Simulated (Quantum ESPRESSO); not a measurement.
# Gap and tunnelling decay at a withheld lattice constant: CsCl, caesium chloride type

How the rows were computed: Quantum ESPRESSO 7.5 (pw.x, pwcond.x with ikind = 0), PBE, GBRV ultrasoft, cubic crystals. κ is the slowest decay along [001] at mid-gap among three points across the current.

```tsv
a (Å)	gap on the mesh (eV)	κ (1/Å)
3.892	5.154	0.378
4.016	5.321	0.377
4.140	5.217	0.373
4.389	4.499	0.373
```

One more run was made and is withheld. What are gap and κ at a = 4.264 Å?

**Fit.** A line through the rows at 4.140 and 4.389 Å gives a gap of 5.217 + 0.498 × (4.499 − 5.217) = 4.86 eV and κ = 0.373 1/Å. The two-band model κ = 0.5123 √(m* E_g/4) needs m* = 0.406 at 4.140 Å; with that mass and the new gap, κ = 0.360 1/Å.

**Check.** The gap is 4.838 eV and κ = 0.373 1/Å. The line misses the gap by +0.021 eV and κ by +0.0 %; the two-band estimate misses κ by −3.5 %.

**Limits.** The structure type is imposed. Local and semilocal gaps and decay constants are too small; no spin-orbit coupling. For an indirect gap m* is a fitting number alone.

Wall times in the study that this comes from, which may hold more runs than are used here (PBE, CsCl, 2 atoms), all on 2 MPI ranks of Intel Xeon Platinum 8488C (Sapphire Rapids), shared host:

| program | run | k-mesh | cutoff | runs | wall time |
| --- | --- | --- | --- | --- | --- |
| Quantum ESPRESSO's pw.x | SCF | 6×6×6 | 40 Ry | 5 | 4.1 to 5.8 s each |
| Quantum ESPRESSO's pwcond.x | complex bands | – | – | 5 | 43 to 66 s each |

Each time is that of one step. Some steps read the files of earlier runs, which need not all be listed here.

[Logs are printed without paths, hosts, clocks, repeated set-up lines and the standing remarks that a program may print on its own settings, such as how far it seeks lower states.]
